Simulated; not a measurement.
## Random rock-salt alloy of CaS and PbS (64 atoms): a reference run and its variants

The cell holds 64 atoms: 28 Ca, 32 S and 4 Pb. Its edges and angles: a = 11.442 Å, b = 11.442 Å, c = 11.442 Å, α = 90.0°, β = 90.0°, γ = 90.0°. It derives from CaS (rock-salt) and PbS, repeated 2×2×2. Rock-salt CaS, 2 x 2 x 2 conventional cells, 4 of 32 Ca sites given to Pb at random (x = 0.125), lattice by Vegard's rule (a = 5.721 Å); not relaxed, displaced by a Gaussian of 0.02 Å.

Geometry: as in the input.

Reference run: Kohn-Sham DFT, PBE, PAW (set soft_2), plane waves, cutoff 420 eV, Γ point, fermi-dirac smearing of 0.025 eV.

| Quantity | Value |
| --- | --- |
| r.m.s. force component | 0.2315 eV/Å |
| pressure | 1.682 GPa |
| gap (highest filled to lowest empty level) | 1.604 eV |
| SCF cycles | 7 |
| time | 77 s on 4 threads of Arm Neoverse N1, shared host |

Q: Estimate how much each variant changes the results, and its time and memory.
- norm-conserving potentials (925 eV)
- cutoff 350 eV
- support functions low
- functional revPBE
- accuracy high
- k-mesh 2×2×2

Each row is set against the plane-wave reference (Kohn-Sham DFT, PBE, PAW (set soft_2), plane waves; r.m.s. force component 0.231 eV/Å). Energies are set beside the reference only for runs with its functional, potentials and electron count. The program adds a Pulay correction for the finite basis to its stress, so pressure follows the cutoff otherwise than in a code without one. Times are for 4 threads of Arm Neoverse N1, shared host. The reference's time includes ELF and grids, which some other runs skip.

| run | Δ force, r.m.s. (meV/Å) | share of r.m.s. force (%) | Δ energy (meV/atom) | Δ pressure (GPa) | Δ gap (eV) | cycles | time | host memory (GiB) |
| --- | --- | --- | --- | --- | --- | --- | --- | --- |
| reference | - | - | - | - | - | 7 | 77 s | 1.7 |
| norm-conserving potentials (925 eV) | 0.91 | 0.393 | - | -0.0482 | 0.0042 | 13 | 7.3 min | 4.2 |
| cutoff 350 eV | 0.092 | 0.0397 | 1.01 | 8.0e-4 | 6.0e-4 | 7 | 50 s | 1.3 |
| support functions low | 0.645 | 0.279 | -0.199 | 0.0062 | 1.0e-4 | 11 | 5 min | 2.5 |
| functional revPBE | 3.17 | 1.37 | - | 1.63 | 0.0699 | 8 | 67 s | 1.7 |
| accuracy high | 0.012 | 0.0054 | 0 | 0 | 0 | 9 | 65 s | 1.8 |
| k-mesh 2×2×2 | 17.8 | 7.71 | -16.5 | -0.341 | -0.0041 | 7 | 6.4 min | 6.2 |

Among the changes of functional, dispersion, potentials or spin set against this reference, functional revPBE moves the forces most, by 3.2 meV/Å r.m.s. (1.4 %). Among numerical settings the force difference runs from 0.012 meV/Å (accuracy high) to 18 meV/Å (k-mesh 2×2×2). The tighter setting k-mesh 2×2×2 moves forces by 7.7 %, so the reference isn't converged in that respect. At 64 atoms the run with support functions low takes roughly 3.9 times the time of plane waves (whose run also made extra analyses, so the like-for-like ratio is larger), in 11 SCF cycles against 7. Differences between support functions and plane waves include what basis error the plane-wave run still has. 

[Hosts, paths, dates, database ids (printed as entryN), source tags and the programs' standing remarks are cut or masked in the printed files.]
